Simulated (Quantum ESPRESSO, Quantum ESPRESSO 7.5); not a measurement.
**Na2S (antifluorite type): gap and tunnelling decay against the lattice constant**

How does squeezing or stretching Na2S (antifluorite type) change its quality as a tunnel barrier?

Main program and level: Quantum ESPRESSO 7.5; plane-wave DFT, PBE, GBRV ultrasoft pseudopotentials.

The structure was built from a prototype and need not be the compound's stable phase.

### Step 1. The structure

Symmetry: Fm-3m, No. 225, cubic system. The conventional cell has a = 6.176 Å, b = 6.176 Å, c = 6.176 Å, α = 90.00°, β = 90.00°, γ = 90.00°. S has 8 Na at 2.67 Å nearest. Nearest to Na lie 4 S at 2.67 Å. Farther neighbours and most contacts between anions are not listed.

### Step 2. SCF with pw.x, a = 6.176 Å

pwcond needs a cell whose third axis lies along the current and stands perpendicular to the other two.

File a0.scf.in:

```
&control
  prefix = 'a0.scf'
  outdir = './out'
  pseudo_dir = './pseudo'
  calculation = 'scf'
  tprnfor = .true.
/
&system
  ibrav = 0
  nat = 6
  ntyp = 2
  ecutwfc = 40
  ecutrho = 200
  occupations = 'fixed'
  nbnd = 28
/
&electrons
  conv_thr = 1e-09
  mixing_beta = 0.6
  electron_maxstep = 120
/
ATOMIC_SPECIES
  S   32.0600  s_pbe_v1.4.uspp.F.UPF
  Na  22.9898  na_pbe_v1.5.uspp.F.UPF
CELL_PARAMETERS angstrom
  4.36709148060812 0.00000000000000 0.00000000000000
  0.00000000000000 4.36709148060812 0.00000000000000
  0.00000000000000 0.00000000000000 6.17600000000000
ATOMIC_POSITIONS crystal
  S   0.000000000000 0.000000000000 0.000000000000
  Na  0.500000000000 0.000000000000 0.250000000000
  Na  0.000000000000 0.500000000000 0.250000000000
  S   0.500000000000 0.500000000000 0.500000000000
  Na  0.500000000000 0.000000000000 0.750000000000
  Na  0.000000000000 0.500000000000 0.750000000000
K_POINTS automatic
  6 6 4 0 0 0
```

Started as:

```sh
$ OMP_NUM_THREADS=1 mpirun -n 4 pw.x -nk 4 -in a0.scf.in > a0.scf.out
```

What it wrote:

```text
Program PWSCF v.7.5 starts
[citation notice left out]

     Parallel version (MPI & OpenMP), running on       4 processor cores
     Number of MPI processes:                 4
     Threads/MPI process:                     1

     MPI processes distributed on     1 nodes
[...]
Current dimensions of program PWSCF are:
     Max number of different atomic species (ntypx) = 10
     Max number of k-points (npk) =  40000
     Max angular momentum in pseudopotentials (lmaxx) =  4
     Found identity + ( -0.5000 -0.5000 -0.5000) symmetry
     This is a supercell, fractional translations are disabled
     Message from routine setup:
     using ibrav=0 with symmetry is DISCOURAGED, use correct ibrav instead

     K-points division:     npool     =       4
     Subspace diagonalization in iterative solution of the eigenvalue problem:
     a serial algorithm will be used

     G-vector sticks info
     --------------------
     sticks:   dense  smooth     PW     G-vecs:    dense   smooth      PW
     Sum        1085     869    261                37977    27235    4461

     Using Slab Decomposition

     bravais-lattice index     =            0
     lattice parameter (alat)  =       8.2526  a.u.
     unit-cell volume          =     794.8560 (a.u.)^3
     number of atoms/cell      =            6
     number of atomic types    =            2
     number of electrons       =        48.00
     number of Kohn-Sham states=           28
     kinetic-energy cutoff     =      40.0000  Ry
     charge density cutoff     =     200.0000  Ry
     scf convergence threshold =      1.0E-09
     mixing beta               =       0.6000
     number of iterations used =            8  plain     mixing
     Exchange-correlation=  SLA  PW   PBX  PBC
                           (   1   4   3   4   0   0   0)

     celldm(1)=   8.252607  celldm(2)=   0.000000  celldm(3)=   0.000000
     celldm(4)=   0.000000  celldm(5)=   0.000000  celldm(6)=   0.000000

     crystal axes: (cart. coord. in units of alat)
               a(1) = (   1.000000   0.000000   0.000000 )
               a(2) = (   0.000000   1.000000   0.000000 )
               a(3) = (   0.000000   0.000000   1.414214 )

     reciprocal axes: (cart. coord. in units 2 pi/alat)
               b(1) = (  1.000000  0.000000  0.000000 )
               b(2) = (  0.000000  1.000000  0.000000 )
               b(3) = (  0.000000  0.000000  0.707107 )

     PseudoPot. # 1 for S  read from file:
     ./pseudo/s_pbe_v1.4.uspp.F.UPF
     Pseudo is Ultrasoft + core correction, Zval =  6.0
     Generated by new atomic code, or converted to UPF format
     Using radial grid of  907 points,  6 beta functions with:
                l(1) =   0
                l(2) =   0
                l(3) =   1
                l(4) =   1
                l(5) =   2
                l(6) =   2
     Q(r) pseudized with  8 coefficients,  rinner =    1.300   1.300   1.300
                                                       1.300   1.300

     PseudoPot. # 2 for Na read from file:
     ./pseudo/na_pbe_v1.5.uspp.F.UPF
     Pseudo is Ultrasoft, Zval =  9.0
     Generated by new atomic code, or converted to UPF format
     Using radial grid of  819 points,  5 beta functions with:
                l(1) =   0
                l(2) =   0
                l(3) =   1
                l(4) =   1
                l(5) =   2
     Q(r) pseudized with  8 coefficients,  rinner =    1.250   1.250   1.250
                                                       1.250   1.250

     atomic species   valence    mass     pseudopotential
     S                 6.00    32.06000     S ( 1.00)
     Na                9.00    22.98980     Na( 1.00)

     16 Sym. Ops., with inversion, found

   Cartesian axes

     site n.     atom                  positions (alat units)
         1        S      tau(   1) = (   0.0000000   0.0000000   0.0000000  )
         2        Na     tau(   2) = (   0.5000000   0.0000000   0.3535534  )
         3        Na     tau(   3) = (   0.0000000   0.5000000   0.3535534  )
         4        S      tau(   4) = (   0.5000000   0.5000000   0.7071068  )
         5        Na     tau(   5) = (   0.5000000   0.0000000   1.0606602  )
         6        Na     tau(   6) = (   0.0000000   0.5000000   1.0606602  )

     number of k points=    30
                       cart. coord. in units 2pi/alat
        k(    1) = (   0.0000000   0.0000000   0.0000000), wk =   0.0138889
        k(    2) = (   0.0000000   0.0000000   0.1767767), wk =   0.0277778
        k(    3) = (   0.0000000   0.0000000  -0.3535534), wk =   0.0138889
        k(    4) = (   0.0000000   0.1666667   0.0000000), wk =   0.0555556
        k(    5) = (   0.0000000   0.1666667   0.1767767), wk =   0.1111111
        k(    6) = (   0.0000000   0.1666667  -0.3535534), wk =   0.0555556
        k(    7) = (   0.0000000   0.3333333   0.0000000), wk =   0.0555556
        k(    8) = (   0.0000000   0.3333333   0.1767767), wk =   0.1111111
        k(    9) = (   0.0000000   0.3333333  -0.3535534), wk =   0.0555556
        k(   10) = (   0.0000000  -0.5000000   0.0000000), wk =   0.0277778
[...]
k(   30) = (  -0.5000000  -0.5000000  -0.3535534), wk =   0.0138889

     Dense  grid:    37977 G-vectors     FFT dimensions: (  40,  40,  54)

     Smooth grid:    27235 G-vectors     FFT dimensions: (  36,  36,  48)

     Estimated max dynamical RAM per process >      71.39 MB

     Estimated total dynamical RAM >     257.75 MB

     Initial potential from superposition of free atoms

     starting charge      47.9748, renormalised to      48.0000
     Starting wfcs are   28 randomized atomic wfcs

     total cpu time spent up to now is        1.2 secs

     per-process dynamical memory:    45.8 Mb

     Self-consistent Calculation

     iteration #  1     ecut=    40.00 Ry     beta= 0.60
     Davidson diagonalization with overlap
     ethr =  1.00E-02,  avg # of iterations =  5.2

     Threshold (ethr) on eigenvalues was too large:
     Diagonalizing with lowered threshold

     Davidson diagonalization with overlap
     ethr =  8.58E-04,  avg # of iterations =  1.5

     total cpu time spent up to now is        2.0 secs

     total energy              =    -429.89363253 Ry
     estimated scf accuracy    <       0.39678038 Ry

     iteration #  2     ecut=    40.00 Ry     beta= 0.60
[...]
total energy              =    -430.00461806 Ry
     estimated scf accuracy    <       0.06324782 Ry

     iteration #  3     ecut=    40.00 Ry     beta= 0.60
[...]
total energy              =    -430.01502467 Ry
     estimated scf accuracy    <       0.00291143 Ry

     iteration #  4     ecut=    40.00 Ry     beta= 0.60
[...]
total energy              =    -430.01535330 Ry
     estimated scf accuracy    <       0.00041537 Ry

     iteration #  5     ecut=    40.00 Ry     beta= 0.60
[...]
total energy              =    -430.01538761 Ry
     estimated scf accuracy    <       0.00002657 Ry

     iteration #  6     ecut=    40.00 Ry     beta= 0.60
[...]
total energy              =    -430.01539921 Ry
     estimated scf accuracy    <       0.00002056 Ry

     iteration #  7     ecut=    40.00 Ry     beta= 0.60
[...]
total energy              =    -430.01540245 Ry
     estimated scf accuracy    <       0.00000030 Ry

     iteration #  8     ecut=    40.00 Ry     beta= 0.60
[...]
total energy              =    -430.01540273 Ry
     estimated scf accuracy    <       0.00000002 Ry

     iteration #  9     ecut=    40.00 Ry     beta= 0.60
[...]
End of self-consistent calculation

          k = 0.0000 0.0000 0.0000 (  3411 PWs)   bands (ev):

   -46.9477 -46.9391 -46.9308 -46.9228 -18.9769 -18.9454 -18.9454 -18.9234
   -18.9234 -18.9234 -18.8321 -18.8321 -18.8321 -18.8188 -18.8188 -18.8071
    -7.3896  -6.8883   1.2878   2.5052   2.5052   3.0206   3.0206   3.0206
     6.1270   6.9183   9.5421  11.3510

          k = 0.0000 0.0000 0.1768 (  3419 PWs)   bands (ev):

   -46.9465 -46.9403 -46.9296 -46.9239 -18.9560 -18.9422 -18.9422 -18.9267
   -18.9267 -18.9065 -18.8536 -18.8301 -18.8301 -18.8243 -18.8208 -18.8208
    -7.3191  -6.9648   1.4377   2.5730   2.5730   2.5776   2.9363   2.9363
     6.8075   7.2570   9.7534  11.0093

          k = 0.0000 0.0000-0.3536 (  3400 PWs)   bands (ev):

   -46.9434 -46.9434 -46.9268 -46.9268 -18.9344 -18.9344 -18.9344 -18.9344
   -18.9051 -18.9051 -18.8656 -18.8656 -18.8254 -18.8254 -18.8254 -18.8254
    -7.1451  -7.1451   1.8927   1.8927   2.7465   2.7465   2.7465   2.7465
     7.6648   7.6648  10.3210  10.3210

          k = 0.0000 0.1667 0.0000 (  3409 PWs)   bands (ev):

   -46.9466 -46.9380 -46.9319 -46.9238 -18.9733 -18.9397 -18.9377 -18.9264
   -18.9179 -18.9164 -18.8423 -18.8396 -18.8303 -18.8273 -18.8258 -18.8087
    -7.3271  -6.8896   1.4204   2.1953   2.5613   2.5638   2.9378   3.0185
     6.7397   7.3191   9.9112  11.1470

          k = 0.0000 0.1667 0.1768 (  3403 PWs)   bands (ev):

   -46.9453 -46.9392 -46.9307 -46.9250 -18.9531 -18.9361 -18.9346 -18.9214
   -18.9196 -18.9092 -18.8520 -18.8395 -18.8376 -18.8296 -18.8278 -18.8259
    -7.2647  -6.9553   1.4531   2.1717   2.3824   2.6249   2.9459   2.9765
     7.2202   7.6488  10.0550  10.9538

          k = 0.0000 0.1667-0.3536 (  3396 PWs)   bands (ev):

   -46.9423 -46.9423 -46.9279 -46.9279 -18.9295 -18.9295 -18.9271 -18.9271
   -18.9020 -18.9020 -18.8678 -18.8678 -18.8345 -18.8345 -18.8327 -18.8327
    -7.1116  -7.1116   1.6891   1.6891   2.7402   2.7402   2.7797   2.7797
     8.0023   8.0023  10.2403  10.2404

[...]
highest occupied, lowest unoccupied level (ev):     3.0206    6.1270

!    total energy              =    -430.01540273 Ry
     estimated scf accuracy    <          3.4E-11 Ry

     The total energy is the sum of the following terms:
     one-electron contribution =    -305.95414674 Ry
     hartree contribution      =     166.29106631 Ry
     xc contribution           =     -74.85011480 Ry
     ewald contribution        =    -215.50220750 Ry

     convergence has been achieved in   9 iterations

     Forces acting on atoms (cartesian axes, Ry/au):

     atom    1 type  1   force =     0.00000000    0.00000000    0.00000000
     atom    2 type  2   force =     0.00000000    0.00000000    0.00000067
     atom    3 type  2   force =     0.00000000    0.00000000    0.00000067
     atom    4 type  1   force =     0.00000000    0.00000000    0.00000000
     atom    5 type  2   force =     0.00000000    0.00000000   -0.00000067
     atom    6 type  2   force =     0.00000000    0.00000000   -0.00000067

     Total force =     0.000001     Total SCF correction =     0.000004
     SCF correction compared to forces is large: reduce conv_thr to get better values

[...]
=------------------------------------------------------------------------------=
   JOB DONE.
=------------------------------------------------------------------------------=
```

The job ended after 6.5 s (4 MPI ranks of AMD EPYC 9R45, shared host; peak memory 0.46 GiB; 25 s of CPU time).

This step gave:

```
free energy                          : -5850.6576 eV
valence top, on the run's zero       : 3.021 eV
conduction bottom, on the run's zero : 6.127 eV
gap by band count                    : 3.106 eV
```

[end of part 1 of 4]

[Logs are printed without paths, hosts, clocks, repeated set-up lines and the standing remarks that a program may print on its own settings, such as how far it seeks lower states.]

[Hosts, paths, dates, database ids (printed as entryN), source tags and the programs' standing remarks are cut or masked in the printed files.]

[Maps of the electrostatic potential energy from the unnamed code leave out the sawtooth potential of an applied field or a dipole correction, so their vacuum need not be flat; planar profiles and work functions include it.]
